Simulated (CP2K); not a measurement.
# NEXAFS of benzonitrile from linear-response TDDFT, part 2 of 2

Aim: the absorption lines of gas-phase benzonitrile (C K edge), atom by atom, and how they depend on functional, basis and the core-level correction.

CP2K 2026.2; core excitations of benzonitrile by linear-response TDDFT with core-valence separation.

So far. Step 2 (Relaxing the start structure): The optimisation converged. Bond lengths (Å): N1–C2 1.167, C2–C3 1.430, C3–C4 1.407, C3–C8 1.408, C4–C5 1.394, C5–C6 1.399, C6–C7 1.399, C7–C8 1.394, C–H 1.089.

### 4. GW2X correction, C K edge

Level of this step: core excitations by linear-response TDDFT with core-valence separation, all-electron GAPW, PBEh(45%), GW2X correction of the core level (CP2K).

Changed: GW2X switched on. The orbitals of the earlier run with this functional and basis are copied in, so most of the SCF is skipped.

Contents of run.inp:

```
&GLOBAL
  PROJECT mol
  RUN_TYPE ENERGY
  PRINT_LEVEL LOW
  PREFERRED_DIAG_LIBRARY SCALAPACK
&END GLOBAL
&FORCE_EVAL
  &DFT
    BASIS_SET_FILE_NAME EMSL_BASIS_SETS
    POTENTIAL_FILE_NAME POTENTIAL
    AUTO_BASIS RI_XAS MEDIUM
    CHARGE 0
    &MGRID
      CUTOFF 300
      REL_CUTOFF 50
      NGRIDS 5
    &END MGRID
    &QS
      METHOD GAPW
    &END QS
    &POISSON
      PERIODIC NONE
      PSOLVER WAVELET
    &END POISSON
    &SCF
      SCF_GUESS RESTART
      EPS_SCF 1.0E-07
      MAX_SCF 60
    &END SCF
    &XC
      &XC_FUNCTIONAL
        &HYB_GGA_XC_PBEH
          _BETA 0.45
        &END HYB_GGA_XC_PBEH
      &END XC_FUNCTIONAL
      &HF
        FRACTION 0.45
        &MEMORY
          MAX_MEMORY 6000
        &END MEMORY
      &END HF
    &END XC
    &XAS_TDP
      &DONOR_STATES
        DEFINE_EXCITED BY_INDEX
        ATOM_LIST 2 3 4 5 6
        STATE_TYPES 1s 1s 1s 1s 1s
        N_SEARCH 8
        LOCALIZE
      &END DONOR_STATES
      TAMM_DANCOFF T
      N_EXCITED 30
      GRID C 150 200
      &KERNEL
        RI_REGION 3
        &XC_FUNCTIONAL
          &HYB_GGA_XC_PBEH
            _BETA 0.45
          &END HYB_GGA_XC_PBEH
        &END XC_FUNCTIONAL
        &EXACT_EXCHANGE
          FRACTION 0.45
        &END EXACT_EXCHANGE
      &END KERNEL
      &GW2X
      &END GW2X
    &END XAS_TDP
    &LOCALIZE
    &END LOCALIZE
  &END DFT
  &SUBSYS
    &CELL
      ABC 15 15 15
      PERIODIC NONE
    &END CELL
    &TOPOLOGY
      &CENTER_COORDINATES
      &END CENTER_COORDINATES
    &END TOPOLOGY
    &COORD
      N     3.603092    0.644174    0.042659
      C     2.454902    0.436464    0.027369
      C     1.047274    0.185494    0.010665
      C     0.142412    1.259359    0.102663
      C    -1.228714    1.008386    0.087134
      C    -1.703936   -0.303076   -0.018788
      C    -0.804264   -1.370332   -0.109758
      C     0.569512   -1.134178   -0.095567
      H     0.523542    2.275864    0.185786
      H    -1.929054    1.839855    0.158213
      H    -2.777061   -0.492242   -0.031295
      H    -1.175160   -2.391344   -0.193135
      H     1.277454   -1.958424   -0.165947
    &END COORD
    &KIND N
      BASIS_SET aug-cc-pVDZ
      POTENTIAL ALL
    &END KIND
    &KIND C
      BASIS_SET aug-cc-pVDZ
      POTENTIAL ALL
    &END KIND
    &KIND H
      BASIS_SET aug-cc-pVDZ
      POTENTIAL ALL
    &END KIND
  &END SUBSYS
&END FORCE_EVAL
```

Run with:

```sh
OMP_NUM_THREADS=4 cp2k.psmp -i run.inp -o run.out
```

Numbers of over 12 decimals in the logs are rounded to 6 here.

The log of the run:

```text
 [... SCF ...]
 Total energy:                                              -324.164453
 [...]
  # Start of calculations for donor state of type 1s for atom   4 of kind C
    The following localized MO(s) have been associated with the donor state(s)
    based on the overlap with the components of a minimal STO basis:
                                             Spin   MO index     overlap(sum)
                                                1          5          0.97207
    The next best overlap for spin 1 is 0.00000 for MO with index    1
    Mulliken population analysis retricted to the associated MO(s) yields:
                                                  Spin  MO index     charge
                                                     1         5      0.970
    - GW2X correction for donor MO with spin  1 and MO index    5:
                             iteration                convergence (eV)
                                     1                       11.051317
                                     2                        2.284850
                                     3                        0.036275
                                     4                        0.000008
      Final GW2X shift for this donor MO (eV):   5.732832
    Calculations done:
    First singlet XAS excitation energy (eV):                286.935066
    Ionization potentials for XPS (GW2X):                    292.757589
  # Start of calculations for donor state of type 1s for atom   5 of kind C
    The following localized MO(s) have been associated with the donor state(s)
    based on the overlap with the components of a minimal STO basis:
                                             Spin   MO index     overlap(sum)
                                                1          8          0.97685
    The next best overlap for spin 1 is 0.00000 for MO with index    1
    Mulliken population analysis retricted to the associated MO(s) yields:
                                                  Spin  MO index     charge
                                                     1         8      0.975
    - GW2X correction for donor MO with spin  1 and MO index    8:
                             iteration                convergence (eV)
[...]
Final GW2X shift for this donor MO (eV):   5.789005
    Calculations done:
    First singlet XAS excitation energy (eV):                287.196414
    Ionization potentials for XPS (GW2X):                    292.618113
  # Computing the RI 3-center Exchange integrals for batch    2(/   3) of 1 atoms of kind: C
  # Start of calculations for donor state of type 1s for atom   6 of kind C
    The following localized MO(s) have been associated with the donor state(s)
    based on the overlap with the components of a minimal STO basis:
                                             Spin   MO index     overlap(sum)
[...]
The next best overlap for spin 1 is 0.00000 for MO with index    1
    Mulliken population analysis retricted to the associated MO(s) yields:
                                                  Spin  MO index     charge
[...]
- GW2X correction for donor MO with spin  1 and MO index    6:
                             iteration                convergence (eV)
[...]
Final GW2X shift for this donor MO (eV):   5.734512
    Calculations done:
    First singlet XAS excitation energy (eV):                286.839021
    Ionization potentials for XPS (GW2X):                    292.642483
  # Computing the RI 3-center Exchange integrals for batch    3(/   3) of 2 atoms of kind: C
  # Start of calculations for donor state of type 1s for atom   2 of kind C
    The following localized MO(s) have been associated with the donor state(s)
    based on the overlap with the components of a minimal STO basis:
                                             Spin   MO index     overlap(sum)
[...]
The next best overlap for spin 1 is 0.00000 for MO with index    1
    Mulliken population analysis retricted to the associated MO(s) yields:
                                                  Spin  MO index     charge
[...]
- GW2X correction for donor MO with spin  1 and MO index    3:
                             iteration                convergence (eV)
[...]
Final GW2X shift for this donor MO (eV):   6.458699
    Calculations done:
    First singlet XAS excitation energy (eV):                288.473784
    Ionization potentials for XPS (GW2X):                    293.719027
  # Start of calculations for donor state of type 1s for atom   3 of kind C
    The following localized MO(s) have been associated with the donor state(s)
    based on the overlap with the components of a minimal STO basis:
                                             Spin   MO index     overlap(sum)
                                                1          2          0.97980
    The next best overlap for spin 1 is 0.00000 for MO with index    1
    Mulliken population analysis retricted to the associated MO(s) yields:
                                                  Spin  MO index     charge
                                                     1         2      0.978
    - GW2X correction for donor MO with spin  1 and MO index    2:
                             iteration                convergence (eV)
[...]
3                        0.033246
                                     4                        0.000006
      Final GW2X shift for this donor MO (eV):   5.438469
    Calculations done:
    First singlet XAS excitation energy (eV):                287.369818
    Ionization potentials for XPS (GW2X):                    293.042741
  !===========================================================================!
  !     End of TDDFPT driven X-rays absorption spectroscopy calculations      !
  !===========================================================================!
 ENERGY| Total FORCE_EVAL ( QS ) energy [hartree]           -322.452930
```

Elapsed: 55 s, on 4 threads of Intel Xeon 6975P-C (Granite Rapids), shared host; peak memory 3.6 GiB.

The closing ENERGY line (-322.453 Ha) differs from the SCF total energy (-324.164 Ha); it is printed after the GW2X step and isn't used here.

Against PBEh(45%) in aug-cc-pVDZ, the leading lines move by +6.46 eV (C2, to 288.47), +5.44 eV (C3, to 287.37), +5.74 eV (C4, to 286.94), +5.79 eV (C5, to 287.20) and +5.73 eV (C6, to 286.84).

| atom | GW2X shift (eV) | core ionisation energy (eV) | leading line (eV) | term value (eV) |
| --- | --- | --- | --- | --- |
| C2 | 6.46 | 293.72 | 288.47 | 5.25 |
| C3 | 5.44 | 293.04 | 287.37 | 5.67 |
| C4 | 5.73 | 292.76 | 286.94 | 5.82 |
| C5 | 5.79 | 292.62 | 287.20 | 5.42 |
| C6 | 5.73 | 292.64 | 286.84 | 5.80 |

### 5. Another functional, C K edge

Changed: functional from PBEh(45%) to PBE0.

Contents of run.inp:

```
&GLOBAL
  PROJECT mol
  RUN_TYPE ENERGY
  PRINT_LEVEL LOW
  PREFERRED_DIAG_LIBRARY SCALAPACK
&END GLOBAL
&FORCE_EVAL
  &DFT
    BASIS_SET_FILE_NAME EMSL_BASIS_SETS
    POTENTIAL_FILE_NAME POTENTIAL
    AUTO_BASIS RI_XAS MEDIUM
    CHARGE 0
    &MGRID
      CUTOFF 300
      REL_CUTOFF 50
      NGRIDS 5
    &END MGRID
    &QS
      METHOD GAPW
    &END QS
    &POISSON
      PERIODIC NONE
      PSOLVER WAVELET
    &END POISSON
    &SCF
      SCF_GUESS ATOMIC
      EPS_SCF 1.0E-07
      MAX_SCF 60
    &END SCF
    &XC
      &XC_FUNCTIONAL
        &HYB_GGA_XC_PBEH
        &END HYB_GGA_XC_PBEH
      &END XC_FUNCTIONAL
      &HF
        FRACTION 0.25
        &MEMORY
          MAX_MEMORY 6000
        &END MEMORY
      &END HF
    &END XC
    &XAS_TDP
      &DONOR_STATES
        DEFINE_EXCITED BY_INDEX
        ATOM_LIST 2 3 4 5 6
        STATE_TYPES 1s 1s 1s 1s 1s
        N_SEARCH 8
        LOCALIZE
      &END DONOR_STATES
      TAMM_DANCOFF T
      N_EXCITED 30
      GRID C 150 200
      &KERNEL
        RI_REGION 3
        &XC_FUNCTIONAL
          &HYB_GGA_XC_PBEH
          &END HYB_GGA_XC_PBEH
        &END XC_FUNCTIONAL
        &EXACT_EXCHANGE
          FRACTION 0.25
        &END EXACT_EXCHANGE
      &END KERNEL
    &END XAS_TDP
    &LOCALIZE
    &END LOCALIZE
  &END DFT
  &SUBSYS
    &CELL
      ABC 15 15 15
      PERIODIC NONE
    &END CELL
    &TOPOLOGY
      &CENTER_COORDINATES
      &END CENTER_COORDINATES
    &END TOPOLOGY
    &COORD
      N     3.603092    0.644174    0.042659
      C     2.454902    0.436464    0.027369
      C     1.047274    0.185494    0.010665
      C     0.142412    1.259359    0.102663
      C    -1.228714    1.008386    0.087134
      C    -1.703936   -0.303076   -0.018788
      C    -0.804264   -1.370332   -0.109758
      C     0.569512   -1.134178   -0.095567
      H     0.523542    2.275864    0.185786
      H    -1.929054    1.839855    0.158213
      H    -2.777061   -0.492242   -0.031295
      H    -1.175160   -2.391344   -0.193135
      H     1.277454   -1.958424   -0.165947
    &END COORD
    &KIND N
      BASIS_SET aug-cc-pVDZ
      POTENTIAL ALL
    &END KIND
    &KIND C
      BASIS_SET aug-cc-pVDZ
      POTENTIAL ALL
    &END KIND
    &KIND H
      BASIS_SET aug-cc-pVDZ
      POTENTIAL ALL
    &END KIND
  &END SUBSYS
&END FORCE_EVAL
```

The log of the run:

```text
 [... SCF ...]
 Total energy:                                              -324.141131
 [...]
  # Start of calculations for donor state of type 1s for atom   4 of kind C
    The following localized MO(s) have been associated with the donor state(s)
    based on the overlap with the components of a minimal STO basis:
                                             Spin   MO index     overlap(sum)
                                                1          5          0.96604
[...]
Mulliken population analysis retricted to the associated MO(s) yields:
                                                  Spin  MO index     charge
                                                     1         2      0.973
    Calculations done:
    First singlet XAS excitation energy (eV):                276.120389
  !===========================================================================!
  !     End of TDDFPT driven X-rays absorption spectroscopy calculations      !
  !===========================================================================!
 ENERGY| Total FORCE_EVAL ( QS ) energy [hartree]           -324.141131
```

The job ended after 1.9 min (4 threads; peak memory 3.3 GiB; 5.2 min of CPU time).

Against PBEh(45%) in aug-cc-pVDZ, the leading lines move by -5.81 eV (C3, to 276.12), -5.64 eV (C4, to 275.56), -5.68 eV (C5, to 275.73) and -5.68 eV (C6, to 275.43); the strength of C3's goes from 0.0417 to 0.0288. For C2 the rule picks another line of the list in the two runs, so no shift is given. The next line of C3 over the strength cut lies 3.55 eV higher, against 3.89.

### 6. Another basis, C K edge

Changed: basis from aug-cc-pVDZ to aug-pc-1.

Contents of run.inp:

```
&GLOBAL
  PROJECT mol
  RUN_TYPE ENERGY
  PRINT_LEVEL LOW
  PREFERRED_DIAG_LIBRARY SCALAPACK
&END GLOBAL
&FORCE_EVAL
  &DFT
    BASIS_SET_FILE_NAME EMSL_BASIS_SETS
    POTENTIAL_FILE_NAME POTENTIAL
    AUTO_BASIS RI_XAS MEDIUM
    CHARGE 0
    &MGRID
      CUTOFF 300
      REL_CUTOFF 50
      NGRIDS 5
    &END MGRID
    &QS
      METHOD GAPW
    &END QS
    &POISSON
      PERIODIC NONE
      PSOLVER WAVELET
    &END POISSON
    &SCF
      SCF_GUESS ATOMIC
      EPS_SCF 1.0E-07
      MAX_SCF 60
    &END SCF
    &XC
      &XC_FUNCTIONAL
        &HYB_GGA_XC_PBEH
          _BETA 0.45
        &END HYB_GGA_XC_PBEH
      &END XC_FUNCTIONAL
      &HF
        FRACTION 0.45
        &MEMORY
          MAX_MEMORY 6000
        &END MEMORY
      &END HF
    &END XC
    &XAS_TDP
      &DONOR_STATES
        DEFINE_EXCITED BY_INDEX
        ATOM_LIST 2 3 4 5 6
        STATE_TYPES 1s 1s 1s 1s 1s
        N_SEARCH 8
        LOCALIZE
      &END DONOR_STATES
      TAMM_DANCOFF T
      N_EXCITED 30
      GRID C 150 200
      &KERNEL
        RI_REGION 3
        &XC_FUNCTIONAL
          &HYB_GGA_XC_PBEH
            _BETA 0.45
          &END HYB_GGA_XC_PBEH
        &END XC_FUNCTIONAL
        &EXACT_EXCHANGE
          FRACTION 0.45
        &END EXACT_EXCHANGE
      &END KERNEL
    &END XAS_TDP
    &LOCALIZE
    &END LOCALIZE
  &END DFT
  &SUBSYS
    &CELL
      ABC 15 15 15
      PERIODIC NONE
    &END CELL
    &TOPOLOGY
      &CENTER_COORDINATES
      &END CENTER_COORDINATES
    &END TOPOLOGY
    &COORD
      N     3.603092    0.644174    0.042659
      C     2.454902    0.436464    0.027369
      C     1.047274    0.185494    0.010665
      C     0.142412    1.259359    0.102663
      C    -1.228714    1.008386    0.087134
      C    -1.703936   -0.303076   -0.018788
      C    -0.804264   -1.370332   -0.109758
      C     0.569512   -1.134178   -0.095567
      H     0.523542    2.275864    0.185786
      H    -1.929054    1.839855    0.158213
      H    -2.777061   -0.492242   -0.031295
      H    -1.175160   -2.391344   -0.193135
      H     1.277454   -1.958424   -0.165947
    &END COORD
    &KIND N
      BASIS_SET aug-pc-1
      POTENTIAL ALL
    &END KIND
    &KIND C
      BASIS_SET aug-pc-1
      POTENTIAL ALL
    &END KIND
    &KIND H
      BASIS_SET aug-pc-1
      POTENTIAL ALL
    &END KIND
  &END SUBSYS
&END FORCE_EVAL
```

The log of the run:

```text
 [... SCF ...]
 Total energy:                                              -324.072078
 [...]
  # Start of calculations for donor state of type 1s for atom   4 of kind C
    The following localized MO(s) have been associated with the donor state(s)
    based on the overlap with the components of a minimal STO basis:
                                             Spin   MO index     overlap(sum)
                                                1          5          0.98699
[...]
Mulliken population analysis retricted to the associated MO(s) yields:
                                                  Spin  MO index     charge
                                                     1         2      0.985
    Calculations done:
    First singlet XAS excitation energy (eV):                281.677685
  !===========================================================================!
  !     End of TDDFPT driven X-rays absorption spectroscopy calculations      !
  !===========================================================================!
 ENERGY| Total FORCE_EVAL ( QS ) energy [hartree]           -324.072078
```

The job ended after 2.1 min (4 threads; peak memory 3.4 GiB; 5.8 min of CPU time).

Against PBEh(45%) in aug-cc-pVDZ, the leading lines move by -0.24 eV (C2, to 281.77), -0.25 eV (C3, to 281.68), -0.22 eV (C4, to 280.98), -0.24 eV (C5, to 281.17) and -0.25 eV (C6, to 280.86); the strength of C2's goes from 0.0349 to 0.0369.

| atom | energy (eV) | states | strength, one atom |
| --- | --- | --- | --- |
| C2 (bonded to C and N) | 281.77 | 1 | 0.0369 |
|  | 282.22 | 1 | 0.0594 |
|  | 285.24 | 1 | 0.0292 |
|  | 286.50 | 1 | 0.0016 |
| C3 (bonded to 3 C) | 281.68 | 1 | 0.0439 |
|  | 285.55 | 1 | 0.0061 |
|  | 286.39 | 1 | 0.0118 |
|  | 286.41 | 1 | 0.0049 |
| C4 (bonded to 2 C and H), 2 alike | 280.98 | 1 | 0.0551 |
|  | 284.64 | 1 | 0.0119 |
|  | 285.63 | 1 | 0.0042 |
|  | 285.71 | 1 | 0.0028 |
| C5 (bonded to 2 C and H), 2 alike | 281.17 | 1 | 0.0544 |
|  | 284.30 | 1 | 0.0117 |
|  | 285.42 | 1 | 0.0021 |
|  | 285.84 | 1 | 0.0034 |
| C6 (bonded to 2 C and H) | 280.86 | 1 | 0.0539 |
|  | 284.35 | 1 | 0.0118 |
|  | 285.58 | 1 | 0.0038 |
|  | 285.88 | 1 | 0.0048 |

### 7. The C K edge level by level

| level | exact exchange (%) | C2 (eV) | C3 (eV) | C4 (eV) | C5 (eV) | C6 (eV) |
| --- | --- | --- | --- | --- | --- | --- |
| PBE0 | 25 | 277.23* | 276.12 | 275.56 | 275.73 | 275.43 |
| PBEh(45%) | 45 | 282.01 | 281.93 | 281.20 | 281.41 | 281.11 |
| PBEh(45%) + GW2X | 45 | 288.47 | 287.37 | 286.94 | 287.20 | 286.84 |

Leading lines; a star marks one with a weaker line over the strength cut below it.

### 8. What came out

```json
{
  "C 1s ionisation energy, PBEh(45%) + GW2X": "C2 293.72, C3 293.04, C4 292.76, C5 292.62 and C6 292.64 eV",
  "C K edge, leading lines, PBEh(45%) + GW2X": "C2 288.47 eV, C3 287.37 eV, C4 286.94 eV, C5 287.20 eV and C6 286.84 eV"
}
```

**Reading.** At PBEh(45%) + GW2X the leading lines run from C6 (bonded to 2 C and H) to C2 (bonded to C and N) over 1.63 eV. Lines are vertical, at one geometry, with no vibrational structure. GW2X ionisation energies and lines can be off by 1 to 2 eV either way, and a good line position may hide errors that cancel. These values hold no scalar relativity, about 0.1 eV for C 1s. Rydberg lines, and the discretised continuum above threshold, depend on the basis and the box.

[Banner, clock and machine lines of the logs are left out without a mark of their own.]

[Logs are printed without paths, hosts, clocks, repeated set-up lines and the standing remarks that a program may print on its own settings, such as how far it seeks lower states.]

[Hosts, paths, dates, database ids (printed as entryN), source tags and the programs' standing remarks are cut or masked in the printed files.]
